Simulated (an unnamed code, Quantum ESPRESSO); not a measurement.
**Quantum ESPRESSO and the unnamed code on the carriers of KCuCl2 (invented, CuAu-ordered zincblende type)**

How far can the band-edge numbers of KCuCl2 (invented, CuAu-ordered zincblende type) be trusted? Compute them twice, with different programs.

Program: Quantum ESPRESSO 7.5 and the unnamed code. Level of theory: DFT PBEsol, scalar-relativistic, plane waves, GBRV ultrasoft pseudopotentials, in the first sound run; inputs show where later runs differ. Results are calculated unless marked as measured.

### 1. Starting point

It takes space group P-4m2 (No. 115, tetragonal). The conventional cell has a = 4.175 Å, b = 4.175 Å, c = 6.209 Å, α = 90.00°, β = 90.00°, γ = 90.00°. Nearest to K lie 4 Cl at 2.93 Å. Cu has 4 Cl at 2.33 Å nearest. Nearest to Cl lie 2 Cu at 2.33 Å and 2 K at 2.93 Å. Farther neighbours and most contacts between anions are not listed.

### 2. Ground state, Quantum ESPRESSO

The self-consistent density of the unstrained cell, on which its band runs build.

scf.in

```
&control
   calculation = 'scf'
   prefix = 'x'
   outdir = './tmp'
   pseudo_dir = './pseudo'
   tprnfor = .true.
   tstress = .true.
/
&system
   ibrav = 0
   nat = 4
   ntyp = 3
   ecutwfc = 45.0
   ecutrho = 270.0
   occupations = 'fixed'
   nbnd = 23
/
&electrons
   conv_thr = 1.0d-12
   mixing_beta = 0.7
   electron_maxstep = 100
/
ATOMIC_SPECIES
 K      39.0983  K.upf
 Cu     63.5460  Cu.upf
 Cl     35.4500  Cl.upf
CELL_PARAMETERS angstrom
     4.175127744    0.000000000    0.000000000
     0.000000000    4.175127744    0.000000000
     0.000000000    0.000000000    6.209476945
ATOMIC_POSITIONS crystal
 K      0.000000000   0.000000000   0.000000000
 Cu     0.500000000   0.500000000   0.500000000
 Cl     0.000000000   0.500000000   0.331610212
 Cl     0.500000000   0.000000000   0.668389788
K_POINTS automatic
 6 6 4 0 0 0
```

Launch:

```console
> OMP_NUM_THREADS=1 mpirun -n 4 pw.x -nk 4 -in scf.in > scf.out
```

The program printed:

```text
Program PWSCF v.7.5

     This program is part of the open-source Quantum ESPRESSO suite
     for quantum simulation of materials; please cite
         "P. Giannozzi et al., J. Phys.:Condens. Matter 21 395502 (2009);
         "P. Giannozzi et al., J. Phys.:Condens. Matter 29 465901 (2017);
         "P. Giannozzi et al., J. Chem. Phys. 152 154105 (2020);
     in publications or presentations arising from this work. More details at

     Message from routine setup:
     using ibrav=0 with symmetry is DISCOURAGED, use correct ibrav instead

     G-vector sticks info
     --------------------
     sticks:   dense  smooth     PW     G-vecs:    dense   smooth      PW
     Sum        1353     885    261                54741    29775    4831

     Using Slab Decomposition

     bravais-lattice index     =            0
     lattice parameter (alat)  =       7.8898  a.u.
     unit-cell volume          =     730.4511 (a.u.)^3
     number of atoms/cell      =            4
     number of atomic types    =            3
     number of electrons       =        42.00
     number of Kohn-Sham states=           23
     kinetic-energy cutoff     =      45.0000  Ry
     charge density cutoff     =     270.0000  Ry
     scf convergence threshold =      1.0E-12
     mixing beta               =       0.7000
     number of iterations used =            8  plain     mixing
     Exchange-correlation= SLA  PW   PSX  PSC
                           (   1   4  10   8   0   0   0)

     celldm(1)=   7.889848  celldm(2)=   0.000000  celldm(3)=   0.000000
     celldm(4)=   0.000000  celldm(5)=   0.000000  celldm(6)=   0.000000

     crystal axes: (cart. coord. in units of alat)
               a(1) = (   1.000000   0.000000   0.000000 )
               a(2) = (   0.000000   1.000000   0.000000 )
               a(3) = (   0.000000   0.000000   1.487254 )

     reciprocal axes: (cart. coord. in units 2 pi/alat)
               b(1) = (  1.000000  0.000000  0.000000 )
               b(2) = (  0.000000  1.000000  0.000000 )
               b(3) = (  0.000000  0.000000  0.672380 )

     PseudoPot. # 1 for K  read from file:
     ./pseudo/K.upf
     Pseudo is Ultrasoft + core correction, Zval =  9.0
     Using radial grid of  841 points,  6 beta functions with:
                l(1) =   0
                l(2) =   0
                l(3) =   1
                l(4) =   1
                l(5) =   2
                l(6) =   2
     Q(r) pseudized with  6 coefficients,  rinner =    1.500   1.500   1.500
                                                       1.500   1.500

     PseudoPot. # 2 for Cu read from file:
     ./pseudo/Cu.upf
     Pseudo is Ultrasoft + core correction, Zval = 19.0
     Using radial grid of  867 points,  6 beta functions with:
                l(1) =   0
                l(2) =   0
                l(3) =   1
                l(4) =   1
                l(5) =   2
                l(6) =   2
     Q(r) pseudized with  8 coefficients,  rinner =    1.150   1.150   1.150
                                                       1.150   1.150

     PseudoPot. # 3 for Cl read from file:
     ./pseudo/Cl.upf
     Pseudo is Ultrasoft + core correction, Zval =  7.0
     Using radial grid of  909 points,  6 beta functions with:
                l(1) =   0
                l(2) =   0
                l(3) =   1
                l(4) =   1
                l(5) =   2
                l(6) =   2
     Q(r) pseudized with  8 coefficients,  rinner =    1.300   1.300   1.300
                                                       1.300   1.300

     atomic species   valence    mass     pseudopotential
     K                 9.00    39.09830     K ( 1.00)
     Cu               19.00    63.54600     Cu( 1.00)
     Cl                7.00    35.45000     Cl( 1.00)

      8 Sym. Ops. (no inversion) found

   Cartesian axes

     site n.     atom                  positions (alat units)
         1        K      tau(   1) = (   0.0000000   0.0000000   0.0000000  )
         2        Cu     tau(   2) = (   0.5000000   0.5000000   0.7436272  )
         3        Cl     tau(   3) = (   0.0000000   0.5000000   0.4931887  )
         4        Cl     tau(   4) = (   0.5000000   0.0000000   0.9940656  )

     number of k points=    30
                       cart. coord. in units 2pi/alat
        k(    1) = (   0.0000000   0.0000000   0.0000000), wk =   0.0138889
        k(    2) = (   0.0000000   0.0000000   0.1680950), wk =   0.0277778
        k(    3) = (   0.0000000   0.0000000  -0.3361900), wk =   0.0138889
        k(    4) = (   0.0000000   0.1666667   0.0000000), wk =   0.0555556
        k(    5) = (   0.0000000   0.1666667   0.1680950), wk =   0.1111111
        k(    6) = (   0.0000000   0.1666667  -0.3361900), wk =   0.0555556
        k(    7) = (   0.0000000   0.3333333   0.0000000), wk =   0.0555556
        k(    8) = (   0.0000000   0.3333333   0.1680950), wk =   0.1111111
        k(    9) = (   0.0000000   0.3333333  -0.3361900), wk =   0.0555556
        k(   10) = (   0.0000000  -0.5000000   0.0000000), wk =   0.0277778
        k(   11) = (   0.0000000  -0.5000000   0.1680950), wk =   0.0555556
        k(   12) = (   0.0000000  -0.5000000  -0.3361900), wk =   0.0277778
        k(   13) = (   0.1666667   0.1666667   0.0000000), wk =   0.0555556
        k(   14) = (   0.1666667   0.1666667   0.1680950), wk =   0.1111111
        k(   15) = (   0.1666667   0.1666667  -0.3361900), wk =   0.0555556
        k(   16) = (   0.1666667   0.3333333   0.0000000), wk =   0.1111111
[...]
k(   23) = (   0.3333333   0.3333333   0.1680950), wk =   0.1111111
        k(   24) = (   0.3333333   0.3333333  -0.3361900), wk =   0.0555556
        k(   25) = (   0.3333333  -0.5000000   0.0000000), wk =   0.0555556
        k(   26) = (   0.3333333  -0.5000000   0.1680950), wk =   0.1111111
        k(   27) = (   0.3333333  -0.5000000  -0.3361900), wk =   0.0555556
        k(   28) = (  -0.5000000  -0.5000000   0.0000000), wk =   0.0138889
        k(   29) = (  -0.5000000  -0.5000000   0.1680950), wk =   0.0277778
        k(   30) = (  -0.5000000  -0.5000000  -0.3361900), wk =   0.0138889

     Dense  grid:    54741 G-vectors     FFT dimensions: (  45,  45,  64)

     Smooth grid:    29775 G-vectors     FFT dimensions: (  36,  36,  54)

     Initial potential from superposition of free atoms

     starting charge      40.4963, renormalised to      42.0000

     negative rho (up, down):  3.156E-02 0.000E+00
     Starting wfcs are   29 randomized atomic wfcs

     per-process dynamical memory:    52.4 Mb

     Self-consistent Calculation

     iteration #  1     ecut=    45.00 Ry     beta= 0.70
[...]
ethr =  1.28E-13,  avg # of iterations = 12.0

     negative rho (up, down):  2.892E-02 0.000E+00

     total energy              =    -527.14892039 Ry
     estimated scf accuracy    <          2.7E-10 Ry

     iteration # 14     ecut=    45.00 Ry     beta= 0.70
     Davidson diagonalization with overlap
     ethr =  1.28E-13,  avg # of iterations =  4.1

     negative rho (up, down):  2.892E-02 0.000E+00

     total energy              =    -527.14892039 Ry
     estimated scf accuracy    <          2.1E-11 Ry

     iteration # 15     ecut=    45.00 Ry     beta= 0.70
     Davidson diagonalization with overlap
     ethr =  1.00E-13,  avg # of iterations =  2.0

     negative rho (up, down):  2.892E-02 0.000E+00

     End of self-consistent calculation

          k = 0.0000 0.0000 0.0000 (  3725 PWs)   bands (ev):

  -106.0167 -63.6669 -63.5842 -63.5842 -25.6534 -11.3377 -11.0408  -9.2340
    -9.2340  -8.9591  -0.2628  -0.1358  -0.1358   0.5052   1.1394   1.1394
     3.2580   3.4501   4.1949   4.1949   4.2859   5.6541   7.5904

          k = 0.0000 0.0000 0.1681 (  3729 PWs)   bands (ev):

  -106.0167 -63.6669 -63.5842 -63.5842 -25.6534 -11.4225 -10.9350  -9.2338
    -9.2338  -8.9796  -0.2030  -0.1455  -0.1455   0.3710   1.1455   1.1455
     3.2583   3.4364   4.2069   4.2069   4.2209   6.1422   7.7233

          k = 0.0000 0.0000-0.3362 (  3754 PWs)   bands (ev):

  -106.0167 -63.6669 -63.5842 -63.5842 -25.6534 -11.4806 -10.8551  -9.2337
    -9.2337  -9.0011  -0.1550  -0.1550  -0.0976   0.1941   1.1515   1.1515
     3.2586   3.4244   4.1776   4.2189   4.2189   7.0497   7.2906

          k = 0.0000 0.1667 0.0000 (  3731 PWs)   bands (ev):

  -106.0167 -63.6669 -63.5842 -63.5842 -25.6514 -11.3013 -11.0413  -9.2468
    -9.2310  -8.9792  -0.5349  -0.1152  -0.0156   0.4962   1.0519   1.1194
     3.3287   3.4141   3.8853   4.1572   4.3209   6.1562   7.9538

          k = 0.0000 0.1667 0.1681 (  3727 PWs)   bands (ev):

  -106.0167 -63.6669 -63.5842 -63.5842 -25.6514 -11.3757 -10.9518  -9.2448
    -9.2308  -8.9955  -0.5269  -0.1227  -0.0109   0.3851   1.1058   1.1221
     3.3299   3.4070   3.8829   4.1687   4.3141   6.5294   8.0131

          k = 0.0000 0.1667-0.3362 (  3734 PWs)   bands (ev):

  -106.0167 -63.6669 -63.5842 -63.5842 -25.6514 -11.4270 -10.8849  -9.2425
    -9.2307  -9.0124  -0.5195  -0.1301   0.0082   0.2739   1.1247   1.1468
     3.3311   3.4006   3.8793   4.1802   4.3141   7.2011   7.6262

          k = 0.0000 0.3333 0.0000 (  3723 PWs)   bands (ev):

  -106.0167 -63.6669 -63.5843 -63.5842 -25.6474 -11.2187 -11.0529  -9.2480
    -9.2249  -9.0415  -0.9586  -0.0720   0.1011   0.4311   1.0304   1.0777
     3.3019   3.5034   3.5625   4.0493   4.2666   7.1226   8.5047

          k = 0.0000 0.3333 0.1681 (  3738 PWs)   bands (ev):

  -106.0167 -63.6669 -63.5843 -63.5842 -25.6474 -11.2603 -11.0078  -9.2471
    -9.2248  -9.0447  -0.9518  -0.0746   0.0154   0.4029   1.0733   1.1449
     3.3060   3.5071   3.5632   4.0589   4.2774   7.1945   8.5381

          k = 0.0000 0.3333-0.3362 (  3746 PWs)   bands (ev):

[...]
3.3100   3.5108   3.5638   4.0686   4.2894   7.2380   8.6441

          k = 0.0000-0.5000 0.0000 (  3716 PWs)   bands (ev):

[...]
3.2095   3.4412   3.6347   3.9520   4.2431   7.8520   8.6576

          k = 0.0000-0.5000 0.1681 (  3732 PWs)   bands (ev):

[...]
3.2178   3.4418   3.6411   3.9592   4.2525   7.5231   8.9151

          k = 0.0000-0.5000-0.3362 (  3736 PWs)   bands (ev):

[...]
3.2261   3.4424   3.6474   3.9665   4.2630   7.2937   9.2661

          k = 0.1667 0.1667 0.0000 (  3730 PWs)   bands (ev):

[...]
3.3452   3.4102   3.7970   3.9456   4.3117   6.6211   8.3366

          k = 0.1667 0.1667 0.1681 (  3730 PWs)   bands (ev):

[...]
3.3486   3.4083   3.7902   3.9663   4.3151   6.9344   8.3396

          k = 0.1667 0.1667-0.3362 (  3732 PWs)   bands (ev):

[...]
3.3515   3.4067   3.7842   3.9851   4.3209   7.5702   7.8406

          k = 0.1667 0.3333 0.0000 (  3736 PWs)   bands (ev):

[...]
3.2937   3.4359   3.5736   3.8287   4.2075   7.5239   8.8040

          k = 0.1667 0.3333 0.1681 (  3730 PWs)   bands (ev):

[...]
k = 0.1667 0.3333-0.3362 (  3716 PWs)   bands (ev):

[...]
k = 0.1667-0.5000 0.0000 (  3730 PWs)   bands (ev):

[...]
k = 0.1667-0.5000 0.1681 (  3720 PWs)   bands (ev):

[...]
k = 0.1667-0.5000-0.3362 (  3720 PWs)   bands (ev):

[...]
k = 0.3333 0.3333 0.0000 (  3728 PWs)   bands (ev):

[...]
k = 0.3333 0.3333 0.1681 (  3708 PWs)   bands (ev):

[...]
3.2541   3.3696   3.3779   3.7766   3.9996   8.1878   9.1348

          k = 0.3333 0.3333-0.3362 (  3706 PWs)   bands (ev):

[...]
3.2624   3.3714   3.3768   3.7982   3.9729   8.5021   8.9481

          k = 0.3333-0.5000 0.0000 (  3712 PWs)   bands (ev):

[...]
3.2091   3.2490   3.3416   3.7677   3.9437   8.3247   8.6816

          k = 0.3333-0.5000 0.1681 (  3708 PWs)   bands (ev):

[...]
3.2179   3.2492   3.3404   3.7927   3.9041   8.4379   8.8884

          k = 0.3333-0.5000-0.3362 (  3696 PWs)   bands (ev):

  -106.0166 -63.6668 -63.5843 -63.5843 -25.6396 -11.0763 -11.0572  -9.2560
    -9.2215  -9.1311  -1.3581  -0.1901   0.0493   0.6144   0.6730   1.3158
     3.2276   3.2493   3.3390   3.8164   3.8647   8.6325   9.0599

          k =-0.5000-0.5000 0.0000 (  3712 PWs)   bands (ev):

  -106.0166 -63.6669 -63.5843 -63.5843 -25.6377 -11.0545 -11.0545  -9.2050
    -9.2050  -9.1970  -1.5255  -0.1831  -0.1117   0.6732   0.6732   1.5466
     3.1808   3.2086   3.2086   3.8018   3.8334   8.3216   8.6949

          k =-0.5000-0.5000 0.1681 (  3704 PWs)   bands (ev):

  -106.0166 -63.6669 -63.5843 -63.5843 -25.6376 -11.0519 -11.0519  -9.2099
    -9.2099  -9.1994  -1.4974  -0.1520  -0.0793   0.6832   0.6832   1.4017
     3.1929   3.2070   3.2070   3.7779   3.8298   8.5465   8.7843

          k =-0.5000-0.5000-0.3362 (  3680 PWs)   bands (ev):

  -106.0166 -63.6668 -63.5843 -63.5843 -25.6376 -11.0492 -11.0492  -9.2148
    -9.2148  -9.2016  -1.4677  -0.1940   0.0467   0.6932   0.6932   1.2365
     3.2054   3.2054   3.2069   3.7232   3.8559   8.8006   8.8837

     highest occupied, lowest unoccupied level (ev):     4.3209    5.6541

!    total energy              =    -527.14892039 Ry
     estimated scf accuracy    <          4.2E-13 Ry

     The total energy is the sum of the following terms:
     one-electron contribution =    -505.71912469 Ry
     hartree contribution      =     265.53667814 Ry
     xc contribution           =     -66.22079835 Ry
     ewald contribution        =    -220.74567549 Ry

     convergence has been achieved in  15 iterations

     negative rho (up, down):  2.892E-02 0.000E+00

     Forces acting on atoms (cartesian axes, Ry/au):

     atom    1 type  1   force =     0.00000000    0.00000000    0.00000000
     atom    2 type  2   force =     0.00000000    0.00000000    0.00000000
     atom    3 type  3   force =     0.00000000    0.00000000   -0.00000698
     atom    4 type  3   force =     0.00000000    0.00000000    0.00000698

     Total force =     0.000010     Total SCF correction =     0.000001

     Computing stress (Cartesian axis) and pressure

     negative rho (up, down):  2.892E-02 0.000E+00
          total   stress  (Ry/bohr**3)                   (kbar)     P=       -0.32
  -0.00000298  -0.00000000   0.00000000           -0.44       -0.00        0.00
  -0.00000000  -0.00000298   0.00000000           -0.00       -0.44        0.00
   0.00000000   0.00000000  -0.00000066            0.00        0.00       -0.10

     Writing all to output data dir ./tmp/x.save/ :
     XML data file, charge density, pseudopotentials, collected wavefunctions

   JOB DONE.
```

Run time: 29 s. Hardware: 4 MPI ranks of Arm Neoverse V2, shared host; peak memory 0.13 GiB; 1.9 min of CPU time.

Numbers from this step:

```
free energy                  : -7172.2264 eV
energy per atom              : -1793.0566 eV
volume per atom              : 27.06 Å³
pressure                     : -0.03267 GPa
gap on the ground-state mesh : 1.333 eV
```

At this level the gap is 1.33 eV on the k-mesh of the self-consistent run, which can miss the band edges.

(Part 1 of 4 ends here.)

[Launcher and loader lines and one remark on files are left out of these logs.]

[Logs are printed without paths, hosts, clocks, repeated set-up lines and the standing remarks that a program may print on its own settings, such as how far it seeks lower states.]

[Hosts, paths, dates, database ids (printed as entryN), source tags and the programs' standing remarks are cut or masked in the printed files.]
